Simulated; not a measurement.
# SnSe2 monolayer (1T): energy less the reference against strain, fitted and tested on a withheld row

System: SnSe2 monolayer (1T), 1 Sn and 2 Se in the cell.

Method: DFT PBE, scalar-relativistic, plane waves, PAW; PAW set soft_1. Settings shared by all rows: cutoff 420 eV. The width is clamped, so the contraction across the strain that a free sheet shows is left out. Spin-orbit coupling is left out, which can matter for the heavy elements here. The starting cell was built on a prototype and not taken from a measurement. Only the zone centre was solved, so an instability at another wavevector cannot show here.

Energies are extrapolated to zero smearing, and E0 is that at rest; the cell is clamped and the atoms are relaxed.

Results; the value marked ? is withheld:

| strain (%) | energy less the reference (meV/atom) |
| --- | --- |
| -3 | 7.62 |
| -2 | 3.32 |
| -1 | 0.81 |
| 0 | 0.00 |
| 1 | 0.78 |
| 2 | 3.06 |
| 3 | 6.73 |
| 4 | ? |
| 5 | 17.84 |

Fit the rows given and predict the energy less the reference at strain = 4 %.

**Law.** Counted from rest, the energy starts with the square of the strain, and a cubic term holds the first anharmonic part. In symbols, E = c2 x² + c3 x³, x in %, with energy less the reference in meV/atom.

**Fit.** Least squares on 7 rows gives c2 = 0.79694 and c3 = -0.016649.

| strain (%) | computed | fit | computed − fit |
| --- | --- | --- | --- |
| -3 | 7.62 | 7.622 | -0.002 |
| -2 | 3.32 | 3.321 | -0.001 |
| -1 | 0.81 | 0.814 | -0.004 |
| 1 | 0.78 | 0.780 | 0.000 |
| 2 | 3.06 | 3.055 | 0.005 |
| 3 | 6.73 | 6.723 | 0.007 |
| 5 | 17.84 | 17.842 | -0.002 |

The cubic term is negative, so stretching costs less than compression of the same size.

**Prediction.** At strain = 4 % the law predicts 11.686 meV/atom. The computed value is 11.69 meV/atom, within one unit of its last digit of the prediction. The row lies between fitted rows, so this is an interpolation. The miss is of the size of the rounding of the printed values.

Wall times in the study that this comes from, which may hold more runs than are used here (PBE, SnSe2, 3 atoms, cutoff 420 eV), all on 4 threads of Arm Neoverse V2, shared host:

| run | k-mesh | runs | wall time |
| --- | --- | --- | --- |
| cell relaxation | 6×6×1 | 1 | 9.1 s |
| cell relaxation | 9×9×1 | 2 | 12 to 13 s each |
| DFPT phonons | 9×9×1 | 9 | 50 to 70 s each |
| relaxation of atoms | 9×9×1 | 8 | 14 to 20 s each |

[Hosts, paths, dates, database ids (printed as entryN), source tags and the programs' standing remarks are cut or masked in the printed files.]
